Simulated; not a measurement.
# linear Tb chain: one chain at several levels of theory, part 3 of 4

How many channels does the linear Tb chain carry, and how sure is the answer?

DFT PBE, plane waves, PAW; relaxation of a chain's period (the session's first sound run).

So far, conductance of the lead as this run defines it (G₀): step 3 (the wire at its relaxed period, level PBE, cutoff 420 eV) 2.88; step 5 (bands of the perfect wire, level r2SCAN, cutoff 500 eV) 2.54.

In doubt: a part-filled 4f shell, where there is one, can sit in one of many states (steps 2, 3, 4, 5, 6, 7, 8, 9), so energies may not be the lowest and differences between runs may mislead; derivatives with an open 4f shell can jump between states (steps 2, 4, 6, 8, 11), which bears on forces and vibrations; warnings of the run leave room for a lower electronic state (step 12), so energies may not be the lowest and differences between runs may mislead.

### Step 6. Relaxing the period

This step: DFT LDA, plane waves, PAW; relaxation of a chain's period.

The relaxation is repeated under another functional. LDA has no gradient terms and tends to overbind, so it marks the short end of the likely bond lengths.

input.yaml

```yaml
crystal:
  lattice:
    - [7.5, 0.0, 0.0]
    - [0.0, 7.5, 0.0]
    - [0.0, 0.0, 3.6084]
  atoms:
    - { symbol: Tb, position: [0.5, 0.5, 0.0], spin: 6.0 }
magnetization:
  spin_polarized: true
kpoints:
  mp_grid: { grid: [1, 1, 23] }
scf:
  occupations: { method: fermi_dirac, width: 0.05 }
hamiltonian:
  xc: lda
relax:
  cell: { fix: [a, b, alpha, beta, gamma] }
  max_steps: 60
```

Launch:

```
$ dft run input.yaml --threads 4 --pin off --max-ram 8192MiB --backend cpu --events-out ev --progress --plain --runs-dir out
```

Numbers of over 12 decimals in the logs are rounded to 6 here.

The program printed:

```text
[...]
Crystal: 1 atoms, lattice volume = 202.972 Å³
Basis set: ecut = 420 eV, 3941 PW (Γ)
Bands: 17, of which v1, the nominal top of the filled ones, is band 10 counted from 1 (9 counted from 0)
Symmetry: 16 space group operations
[...]
k-points: 12 of 23
[...]
Starting moments: Σ|m| = 6 μB on 1 of 1 site
[...]
-0.598754       0.000000       0.000000
        0.000000      -0.598754       0.000000
        0.000000       0.000000      -0.007852
  P = ⅓ Tr σ = -0.4018 GPa (-4.018 kbar)
--- Relaxed structure (7 steps of the walk, 7 accepted, 1 SCFs on fresh bases) ---
[...]
cell:  # Å, volume = 173.4358 Å³
    - [7.5, 0.0, 0.0]
    - [0.0, 7.5, 0.0]
    - [0.0, 0.0, 3.083302]
  atoms:
    - { symbol: Tb, position: [0.5, 0.5, 0.0] }
[key lines of the parts left out:]
SCF converged after 15 iterations
Magnetization: 6.7510 μB (12.8755 up, 6.1245 down)
Free energy (F): -9730.880021 eV
Fermi energy:    -0.048654 eV
```

Wall time 16 s (4 threads of Arm Neoverse V2, shared host); peak memory 0.47 GiB.

The steps of the relaxation:

```tsv
step	energy less that of the first step (eV)	largest force component (eV/Å)	pressure (GPa)	volume (Å³)
1	0.0000	0.0000	-0.71	202.97
2	-0.0179	0.0000	-0.71	199.98
3	-0.0739	0.0000	-0.65	190.09
4	-0.1127	0.0000	-0.55	180.42
5	-0.1221	0.0000	-0.32	170.52
6	-0.1241	0.0000	-0.38	172.72
7	-0.1242	0.0000	-0.39	173.44
8*	-0.1230	0.0000	-0.40	173.44
```

Relaxation steps marked * repeat the geometry before them on a plane-wave basis chosen anew for their cell, so energy and pressure can jump there.

```tsv
cell as run	before	after	change
c (Å)	3.608	3.083	-14.6 %
```

Final coordinates:

```xyz
1
Lattice="7.5000 0.0000 0.0000 0.0000 7.5000 0.0000 0.0000 0.0000 3.0833" Properties=species:S:1:pos:R:3
Tb    3.7500    3.7500    0.0000
```

The cell's length comes to 3.083 Å, -7.3 % against the first run, with an absolute moment of 6.75 μB a cell. That is -15 % against the start, more than a small adjustment.

The cell shrank by 14.6 % in its periodic edges.

### Step 7. The perfect wire, level LDA, cutoff 420 eV

This step: DFT LDA, plane waves, PAW; channels and complex bands of a perfect chain.

The channels are counted again under LDA, at the period that it gave.

input.yaml, the sections that differ from step 6:

```yaml
crystal:
  lattice:
    - [7.5, 0.0, 0.0]
    - [0.0, 7.5, 0.0]
    - [0.0, 0.0, 3.0833022624]
  atoms:
    - { symbol: Tb, position: [0.5, 0.5, 0.0], spin: 6.07 }
kpoints:
  mp_grid: { grid: [1, 1, 26] }
  band_path: { path: ["Γ", Z], npoints: 60 }
output:
  transmission:
    e_range: [-2, 2]
    de: 0.035
    kmesh: [1, 1]
    reduced_basis: true
    leads: [[0, 0]]
  dos: { projected: true, e_range: [-6, 4] }
# magnetization, scf, hamiltonian: as in step 6
# relax: removed
```

The program printed:

```text
[...]
Crystal: 1 atoms, lattice volume = 173.436 Å³
Basis set: ecut = 420 eV, 3395 PW (Γ)
Bands: 17, of which v1, the nominal top of the filled ones, is band 10 counted from 1 (9 counted from 0)
Symmetry: 16 space group operations
[...]
k-points: 14 of 26
[...]
--- Transmission ---
  basis      : 497 plane waves across, 4 finite elements along
  points     : 1, standing for a mesh of 1 x 1
[...]
crystal 0  : Tb1, at the sites [0, 0], period 3.0833 Å: whole cells are its period
[...]
filled         : 4.4 meV over the level at which it is neutral
    channels       : 4.000000e0 up, 4.000000e0 down
[...]
[key lines of the parts left out:]
SCF converged after 15 iterations
Magnetization: 6.7126 μB (12.8563 up, 6.1437 down)
Free energy (F): -9730.895232 eV
Fermi energy:    -0.020145 eV
```

Wall time 53 s (4 threads); peak memory 0.52 GiB.

Open channels of the lead against energy, zero at the Fermi level:

```tsv
energy (eV)	spin up	spin down
-2.000	1	1
-1.895	1	1
-1.790	1	1
-1.685	1	1
-1.615	1	1
-1.510	1	1
-1.405	1	1
-1.300	1	1
-1.195	1	1
-1.090	1	1
-0.985	1	1
-0.915	1	1
-0.810	3	1
-0.705	3	1
-0.600	4	1
-0.495	4	1
-0.390	4	1
-0.285	4	1
-0.215	4	1
-0.110	4	1
-0.005	4	4
0.100	4	3
0.205	4	5
0.310	5	4
0.415	5	3
0.485	5	3
0.590	6	4
0.695	6	4
0.800	6	4
0.905	6	4
1.010	6	5
1.115	6	5
1.185	5	5
1.290	3	5
1.395	3	6
1.500	3	6
1.605	3	6
1.710	3	6
1.815	3	3
1.885	3	3
```

At the computed energy nearest the Fermi level there are 4 spin-up and 4 spin-down channels, and the thermal average gives 3.51 G₀.

### Step 8. Relaxation of atoms and period

This step: DFT PBEsol, plane waves, PAW; relaxation of a chain's period.

The relaxation is repeated under another functional. PBEsol weakens PBE's gradient terms and usually lands between LDA and PBE.

input.yaml, the sections that differ from step 7:

```yaml
crystal:
  lattice:
    - [7.5, 0.0, 0.0]
    - [0.0, 7.5, 0.0]
    - [0.0, 0.0, 3.6084]
  atoms:
    - { symbol: Tb, position: [0.5, 0.5, 0.0], spin: 6.0 }
kpoints:
  mp_grid: { grid: [1, 1, 23] }
hamiltonian:
  xc: pbesol
relax:
  cell: { fix: [a, b, alpha, beta, gamma] }
  max_steps: 60
# magnetization, scf: as in step 7
# output: removed
```

The program printed:

```text
[...]
Crystal: 1 atoms, lattice volume = 202.972 Å³
Basis set: ecut = 420 eV, 3941 PW (Γ), exchange–correlation on 108×108×50 points (8 copies of the dense FFT grid, shifted against one another)
Bands: 17, of which v1, the nominal top of the filled ones, is band 10 counted from 1 (9 counted from 0)
Symmetry: 16 space group operations
[...]
-0.577999       0.000000       0.000000
        0.000000      -0.577999       0.000000
        0.000000       0.000000      -0.012148
  P = ⅓ Tr σ = -0.3894 GPa (-3.894 kbar)
--- Relaxed structure (6 steps of the walk, 6 accepted, 1 SCFs on fresh bases) ---
[...]
cell:  # Å, volume = 178.4347 Å³
    - [7.5, 0.0, 0.0]
    - [0.0, 7.5, 0.0]
    - [0.0, 0.0, 3.172172]
  atoms:
    - { symbol: Tb, position: [0.5, 0.5, 0.0] }
[key lines of the parts left out:]
SCF converged after 11 iterations
Magnetization: 6.7631 μB (12.8815 up, 6.1185 down)
Free energy (F): -9834.513653 eV
Fermi energy:    0.041661 eV
```

The job ended after 13 s (4 threads; peak memory 0.5 GiB; 47 s of CPU time).

Step by step:

```tsv
step	energy less that of the first step (eV)	largest force component (eV/Å)	pressure (GPa)	volume (Å³)
1	0.0000	0.0000	-0.66	202.97
2	-0.0146	0.0000	-0.65	200.26
3	-0.0617	0.0000	-0.56	190.37
4	-0.0848	0.0000	-0.43	180.47
5	-0.0858	0.0000	-0.36	177.45
6	-0.0859	0.0000	-0.38	178.43
7*	-0.0848	0.0000	-0.39	178.43
```

Relaxation steps marked * repeat the geometry before them on a plane-wave basis chosen anew for their cell, so energy and pressure can jump there.

```tsv
cell as run	before	after	change
c (Å)	3.608	3.172	-12.1 %
```

The relaxed structure:

```
Tb
1.0
     7.50000    0.00000    0.00000
     0.00000    7.50000    0.00000
     0.00000    0.00000    3.17217
Tb
1
Direct
  0.50000 0.50000 0.00000
```

The cell's length comes to 3.172 Å, -4.6 % against the first run, with an absolute moment of 6.76 μB a cell. That is -12 % against the start, more than a small adjustment.

The cell shrank by 12.1 % in its periodic edges.

### Step 9. The perfect wire, level PBEsol, cutoff 420 eV

This step: DFT PBEsol, plane waves, PAW; channels and complex bands of a perfect chain.

The channels are counted again under PBEsol, at the period that it gave.

input.yaml, the sections that differ from step 8:

```yaml
crystal:
  lattice:
    - [7.5, 0.0, 0.0]
    - [0.0, 7.5, 0.0]
    - [0.0, 0.0, 3.1721723022]
  atoms:
    - { symbol: Tb, position: [0.5, 0.5, 0.0], spin: 6.09 }
kpoints:
  mp_grid: { grid: [1, 1, 26] }
  band_path: { path: ["Γ", Z], npoints: 60 }
output:
  transmission:
    e_range: [-2, 2]
    de: 0.035
    kmesh: [1, 1]
    reduced_basis: true
    leads: [[0, 0]]
  dos: { projected: true, e_range: [-6, 4] }
# magnetization, scf, hamiltonian: as in step 8
# relax: removed
```

The program printed:

```text
[...]
Crystal: 1 atoms, lattice volume = 178.435 Å³
Basis set: ecut = 420 eV, 3523 PW (Γ)
Bands: 17, of which v1, the nominal top of the filled ones, is band 10 counted from 1 (9 counted from 0)
Symmetry: 16 space group operations
[...]
k-points: 14 of 26
[...]
--- Transmission ---
  basis      : 497 plane waves across, 4 finite elements along
  points     : 1, standing for a mesh of 1 x 1
[...]
crystal 0  : Tb1, at the sites [0, 0], period 3.1722 Å: whole cells are its period
[...]
filled         : 19.2 meV over the level at which it is neutral
    channels       : 4.000000e0 up, 2.000000e0 down
[...]
[key lines of the parts left out:]
SCF converged after 23 iterations
Magnetization: 6.8006 μB (12.9003 up, 6.0997 down)
Free energy (F): -9834.532133 eV
Fermi energy:    0.054432 eV
```

Elapsed: 54 s, on 4 threads; peak memory 0.55 GiB.

Open channels of the lead against energy, zero at the Fermi level:

```tsv
energy (eV)	spin up	spin down
-2.000	1	0
-1.895	1	0
-1.790	1	1
-1.685	1	1
-1.615	1	1
-1.510	1	1
-1.405	1	1
-1.300	1	1
-1.195	1	1
-1.090	1	1
-0.985	1	1
-0.915	1	1
-0.810	3	1
-0.705	3	1
-0.600	3	1
-0.495	3	1
-0.390	4	1
-0.285	4	1
-0.215	4	1
-0.110	4	2
-0.005	4	2
0.100	4	2
0.205	4	3
0.310	4	1
0.415	5	3
0.485	5	4
0.590	5	4
0.695	6	4
0.800	6	4
0.905	6	4
1.010	6	5
1.115	5	5
1.185	3	5
1.290	3	5
1.395	3	5
1.500	3	6
1.605	3	6
1.710	3	5
1.815	4	3
1.885	4	3
```

At the computed energy nearest the Fermi level there are 4 spin-up and 2 spin-down channels, and the thermal average gives 3.03 G₀.

### Step 10. Comparing the runs

Times are for 4 threads of Arm Neoverse V2, shared host. The runs compared:

```tsv
no.	level	conductance of the lead as this run defines it (G₀)	absolute moment (μB)	time	memory (GiB)
1	PBE	2.876	6.620	91 s	0.62
2	r2SCAN	2.537	7.213	11 min	2.0
3	LDA	3.514	6.713	53 s	0.52
4	PBEsol	3.033	6.801	54 s	0.55
```

### Step 11. Relaxing the period, cutoff 690 eV

This step: DFT PBE, plane waves, PAW (JTH); relaxation of a chain's period.

The same functional on other atomic datasets tests how far the result hangs on the treatment of the cores. Against the first PBE run of this kind, the cutoff is 690 eV against 420.

input.yaml, the sections that differ from step 9:

```yaml
crystal:
  lattice:
    - [7.5, 0.0, 0.0]
    - [0.0, 7.5, 0.0]
    - [0.0, 0.0, 3.6084]
  atoms:
    - { symbol: Tb, position: [0.5, 0.5, 0.0], spin: 6.0 }
kpoints:
  mp_grid: { grid: [1, 1, 23] }
hamiltonian:
  xc: pbe
  pseudopotentials: { kind: paw, source: jth }
relax:
  cell: { fix: [a, b, alpha, beta, gamma] }
  max_steps: 60
# magnetization, scf: as in step 9
# output: removed
```

The program printed:

```text
[...]
-0.533640       0.000000       0.000000
        0.000000      -0.533640       0.000000
        0.000000       0.000000      -0.016148
  P = ⅓ Tr σ = -0.3611 GPa (-3.611 kbar)
--- Relaxed structure (5 steps of the walk, 5 accepted, 1 SCFs on fresh bases) ---
[...]
cell:  # Å, volume = 182.8936 Å³
    - [7.5, 0.0, 0.0]
    - [0.0, 7.5, 0.0]
    - [0.0, 0.0, 3.251442]
  atoms:
    - { symbol: Tb, position: [0.5, 0.5, 0.0] }
[key lines of the parts left out:]
SCF converged after 9 iterations
Magnetization: 6.7572 μB (12.8786 up, 6.1214 down)
Free energy (F): -9913.178848 eV
Fermi energy:    0.258247 eV
```

Run time: 23 s. Hardware: 4 threads; peak memory 0.73 GiB.

The cell's length comes to 3.251 Å, -2.2 % against the first run, with an absolute moment of 6.76 μB a cell.

### Step 12. Relaxation of atoms and period

This step: DFT PBE, plane waves, PAW; relaxation of a chain's period.

The same relaxation without spin shows what magnetism does to the bond.

input.yaml, the sections that differ from step 11:

```yaml
crystal:
  lattice:
    - [7.5, 0.0, 0.0]
    - [0.0, 7.5, 0.0]
    - [0.0, 0.0, 3.6084]
  atoms:
    - { symbol: Tb, position: [0.5, 0.5, 0.0] }
hamiltonian:
  xc: pbe
# kpoints, scf, relax: as in step 11
# magnetization: removed
```

The program printed:

```text
band count auto-derived: 16 (N_el = 19.0; filled up to band 10; 14 by the electrons, moments and atoms)
[...]
Crystal: 1 atoms, lattice volume = 202.972 Å³
Basis set: ecut = 420 eV, 3941 PW (Γ), exchange–correlation on 108×108×50 points (8 copies of the dense FFT grid, shifted against one another)
[...]
--- Stress (GPa, compression-positive) ---
       -0.623032       0.000000       0.000000
        0.000000      -0.623032       0.000000
        0.000000       0.000000       0.001417
  P = ⅓ Tr σ = -0.4149 GPa (-4.149 kbar)
--- Relaxed structure (8 steps of the walk, 8 accepted, 2 SCFs on fresh bases) ---
[...]
cell:  # Å, volume = 240.3199 Å³
    - [7.5, 0.0, 0.0]
    - [0.0, 7.5, 0.0]
    - [0.0, 0.0, 4.272354]
  atoms:
    - { symbol: Tb, position: [0.5, 0.5, 0.0] }
[key lines of the parts left out:]
SCF converged after 14 iterations
Free energy (F): -9936.594380 eV
Fermi energy:    -0.386890 eV
```

Elapsed: 20 s, on 4 threads; peak memory 0.46 GiB.

The cell's length comes to 4.272 Å, +28.4 % against the first run, with spin left out. That is +18 % against the start, more than a small adjustment.

### Step 13. The series together

Times are for 4 threads of Arm Neoverse V2, shared host. The runs compared:

```tsv
no.	level	cell length along the wire (Å)	absolute moment (μB)	time	memory (GiB)
1	PBE	3.326	6.605	13 s	0.49
2	r2SCAN	3.174	7.004	59 s	0.9
3	LDA	3.083	6.751	16 s	0.47
4	PBEsol	3.172	6.763	13 s	0.5
5	PBE, JTH files	3.251	6.757	23 s	0.73
6	PBE, no spin	4.272	0	20 s	0.46
```

### Step 14. With spin-orbit coupling, moment axis along the chain

This step: DFT PBE, plane waves, fully relativistic PAW; channels of a perfect chain with spin-orbit coupling.

Spin-orbit coupling mixes the spins and splits bands that cross or touch without it, so it can open or close channels. Fully relativistic datasets take the place of the scalar ones. The window is narrow, since spinor matrices are twice as large.

input.yaml

```yaml
crystal:
  lattice:
    - [7.5, 0.0, 0.0]
    - [0.0, 7.5, 0.0]
    - [0.0, 0.0, 3.3261669303]
  atoms:
    - { symbol: Tb, position: [0.5, 0.5, 0.0], spin: 6.01, spin_axis: [0.0, 0.0, 1.0] }
kpoints:
  mp_grid: { grid: [1, 1, 25] }
  band_path: { path: ["Γ", Z], npoints: 60 }
scf:
  occupations: { method: fermi_dirac, width: 0.05 }
hamiltonian:
  xc: pbe
  pseudopotentials: { kind: paw_fr }
output:
  transmission:
    e_range: [-0.42, 0.42]
    de: 0.035
    kmesh: [1, 1]
    reduced_basis: false
    leads: [[0, 0]]
magnetization:
  noncollinear: true
  spin_orbit: true
```

The program printed:

```text
[...]
Crystal: 1 atoms, lattice volume = 187.097 Å³
Basis set: ecut = 420 eV, 3691 PW (Γ)
Bands: 32, of which v1, the nominal top of the filled ones, is band 19 counted from 1 (18 counted from 0)
Symmetry: 8 space group operations + 8 with time reversal
[...]
k-points: 13 of 25
Projection manifold: j_resolved (fully-relativistic pseudo-atomic orbitals)
[...]
Starting moments: Σ|m| = 6.01 μB on 1 of 1 site
[...]
SCF iter   1: F=—  HF=-9952.160198 eV  |F-HF|=—  |Δ(HF+E_count)|=         —  Δρ=1.58e-1  dr2=1.12e0  dr2_m=1.06e1  ethr=3.10e-3  |M|=6.63e0 ∫|m|=6.63e0 μB  |m|>n=3.4e-4 m-floor=3.4e-4 τ_xc=2.1e-15 mc-row=3.4e-4  β_m=0.30  ⟨swp⟩=10.4  Hψ=2537  notcnv=0  defer=1
[...]
SCF iter  18: F=-9952.487256 eV  HF=-9952.487256 eV  |F-HF|=4.77e-8  |Δ(HF+E_count)|=   1.09e-8  Δρ=5.46e-6  dr2=3.71e-8  dr2_m=1.13e-8  ethr=5.26e-10  |M|=6.55e0 ∫|m|=6.55e0 μB  |m|>n=0.0e0 m-floor=0.0e0 τ_xc=2.4e-2 mc-row=0.0e0  ⟨swp⟩=3.5  Hψ=1323  notcnv=0
SCF 1 converged in 18 iterations: F = -9952.487256 eV  dr2 = 3.71e-8
[...]
transmission: 5 of 5 steps passed
[...]
SCF converged after 18 iterations
Magnetization: |M| = 6.5481 μB,  M = (+0.0000, -0.0000, +6.5481) μB
Absolute magnetization: 6.5539 μB (∫|m|, with the PAW one-centre terms)
  site 0: m = (-0.0000, -0.0000, +5.9564) μB, |m| = 5.9564 μB  (R = 1.37 Å)
Free energy (F): -9952.487256 eV
[...]
Internal energy: -9952.424930 eV  (E = F + TS)
E sigma→0 (E₀):  -9952.456093 eV
Entropy (-TS):   -0.062327 eV (-62.327 meV/atom)
Fermi energy:    0.037883 eV
[...]
--- Band table (eV; the first three rows and the last of 13) ---
  k-point 0: bands = [... 15 lower, -2.9455, -1.8906, -0.2789, -0.0806, -0.0716, 0.3457, 0.3965, 0.4663, ... 9 higher]
  k-point 1: bands = [... 15 lower, -2.8977, -1.8528, -0.2459, -0.0791, -0.0710, 0.3462, 0.3943, 0.4822, ... 9 higher]
  k-point 2: bands = [... 15 lower, -2.7595, -1.7418, -0.1483, -0.0729, -0.0693, 0.3480, 0.3880, 0.5292, ... 9 higher]
  k-point 12: bands = [... 15 lower, -0.5844, -0.5062, -0.0053, 0.0924, 0.3141, 0.4852, 0.6389, 0.7159, ... 9 higher]
--- Transmission ---
  basis      : 497 plane waves across, 5 finite elements along
  points     : 1, standing for a mesh of 1 x 1
[...]
crystal 0  : Tb1, at the sites [0, 0], period 3.3262 Å: whole cells are its period
[...]
filled         : 19.7 meV over the level at which it is neutral
    channels       : 6.000000e0 of both spins
[...]
```

It took 8.5 min on 4 threads; peak memory 5 GiB.

This step gave:

```
energy at zero smearing                                    : -9952.4561 eV
total moment                                               : 6.548 μB
absolute moment                                            : 6.554 μB
conductance of the lead as this run defines it             : 2.906 G₀
channels at the energy nearest the Fermi level, both spins : 6
```

The open channels of the lead, both spins by energy, zero at the Fermi level:

```tsv
energy (eV)	open channels of the lead, both spins
-0.420	4
-0.385	4
-0.350	4
-0.315	5
-0.280	5
-0.245	5
-0.210	5
-0.175	3
-0.140	3
-0.105	5
-0.070	5
-0.035	6
0.000	6
0.035	6
0.070	5
0.105	5
0.140	5
0.175	5
0.210	5
0.245	5
0.280	6
0.315	7
0.350	7
0.385	6
0.420	6
```

The slowest values at each energy, most degenerate partners merged, listed up to 1.5 1/Å. Table of Im kz of the slowest decaying states by energy, zero at the Fermi level:

```tsv
energy (eV)	decay 1 (Å⁻¹)	decay 2 (Å⁻¹)	decay 3 (Å⁻¹)	decay 4 (Å⁻¹)
-0.420	0.133	0.418	0.530	0.596
-0.350	0.0757	0.403	0.509	0.600
-0.315	0.395	0.499	0.595	0.606
-0.245	0.380	0.477	0.576	0.630
-0.175	0.0173	0.364	0.455	0.544
-0.105	0.021	0.347	0.420	0.535
-0.070	0.0137	0.339	0.410	0.524
0.000	0.276	0.321	0.383	0.501
0.070	0.0882	0.302	0.352	0.357
0.105	0.152	0.292	0.335	0.378
0.175	0.198	0.271	0.298	0.414
0.245	0.210	0.248	0.255	0.412
0.315	0.198	0.205	0.222	0.368
0.350	0.167	0.199	0.208	0.355
0.420	0.0550	0.174	0.178	0.316
```

The electronic bands at the labelled points (eV, zero at the Fermi level):

```tsv
point	band 16	band 17	band 18	band 19	band 20	band 21	band 22	band 23
Γ	-2.98	-1.93	-0.32	-0.12	-0.11	0.31	0.36	0.43
halfway	-1.50	-0.70	-0.09	-0.07	0.21	0.29	0.33	0.38
Z	-0.63	-0.55	-0.04	0.06	0.28	0.45	0.60	0.67
```

At the computed energy nearest the Fermi level there are 6 spinor channels, and the thermal average gives 2.91 G₀. The run ends with an absolute moment of 6.55 μB a cell.

(Part 3 of 4 ends here.)

[Logs are printed without paths, hosts, clocks, repeated set-up lines and the standing remarks that a program may print on its own settings, such as how far it seeks lower states.]

[Hosts, paths, dates, database ids (printed as entryN), source tags and the programs' standing remarks are cut or masked in the printed files.]
